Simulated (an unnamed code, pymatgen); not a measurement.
# From a powder pattern to the unit cell

A single-phase powder gives the lines below with neutrons of λ = 2.52 Å. Its formula is YFeCuSi2. Its calculated density is 5.86 g/cm³.

Simulated with pymatgen: kinematic powder neutron diffraction, constant wavelength, bound coherent scattering lengths of natural elements, Lorentz factor 1/(sin² θ cos θ), nuclear scattering alone; no thermal factor. Listed are lines of intensity 2 or more between 5° and 135°.

| 2θ (°) | d (Å) | I |
| --- | --- | --- |
| 29.883 | 4.8869 | 12.3 |
| 40.565 | 3.6348 | 2.1 |
| 60.412 | 2.5044 | 31.0 |
| 62.084 | 2.4434 | 11.2 |
| 63.073 | 2.4090 | 100.0 |
| 80.118 | 1.9578 | 64.4 |
| 86.905 | 1.8320 | 33.8 |
| 87.784 | 1.8174 | 9.1 |
| 92.182 | 1.7489 | 20.2 |
| 101.338 | 1.6290 | 2.4 |
| 109.550 | 1.5424 | 35.3 |
| 111.113 | 1.5279 | 26.6 |
| 127.647 | 1.4040 | 62.0 |
| 131.054 | 1.3844 | 59.5 |

Find the lattice, the cell and the symmetry.

The lines index on tetragonal axes, where 1/d² = (h² + k²)/a² + l²/c². Least squares over the listed lines gives 1/a² = 0.065223 and 1/c² = 0.010468 Å⁻².

```
 2θ (°)  1/d² obs  hkl  1/d² calc
 29.883   0.04187  002    0.04187
 40.565   0.07569  101    0.07569
 60.412   0.15944  103    0.15944
 62.084   0.16749  004    0.16749
 63.073   0.17232  112    0.17232
 80.118   0.26089  200    0.26089
 86.905   0.29794  114    0.29794
 87.784   0.30276  202    0.30276
 92.182   0.32693  105    0.32693
101.338   0.37686  006    0.37686
109.550   0.42033  213    0.42033
111.113   0.42839  204    0.42838
127.647   0.50731  116    0.50730
131.054   0.52178  220    0.52178
```

Cell: a = 3.9156 Å, c = 9.7738 Å; volume 149.9 Å³.

All indices obey h+k+l=2n, so the lattice is body-centred (I). The space group sets no further condition on zones or rows. Absences alone leave I4, I-4, I4/m, I422, I4mm, I-4m2, I-42m and I4/mmm; intensities must choose among them.

Z = ρV/(1.6605 M) = 5.86 × 149.9/(1.6605 × 264.47) = 2.00, so Z = 2.

The structure behind the pattern is YFeCuSi₂ in I-4m2 (no. 119):

```csv
site,atom,x,y,z
2a,Y,0,0,0
2d,Cu,1/2,0,1/4
2c,Fe,0,1/2,1/4
4e,Si,0,0,0.3767
```

A made-up structure: cell and coordinates come from a PBEsol relaxation of a made-up starting structure.

Measured cost of the runs behind these results (YFeCuSi2), all on 4 threads of Arm Neoverse V2, shared host:

| program | run | level | atoms | k-mesh | cutoff | wall time |
| --- | --- | --- | --- | --- | --- | --- |
| pymatgen | neutron powder pattern | – | – | – | – | 1.4 s |
| unnamed code | cell relaxation | PBEsol, spin-polarised | 5 | 10×10×10 | 420 eV | 72 s |

[Logs are printed without paths, hosts, clocks, repeated set-up lines and the standing remarks that a program may print on its own settings, such as how far it seeks lower states.]

[A formula made up here can match a known compound.]
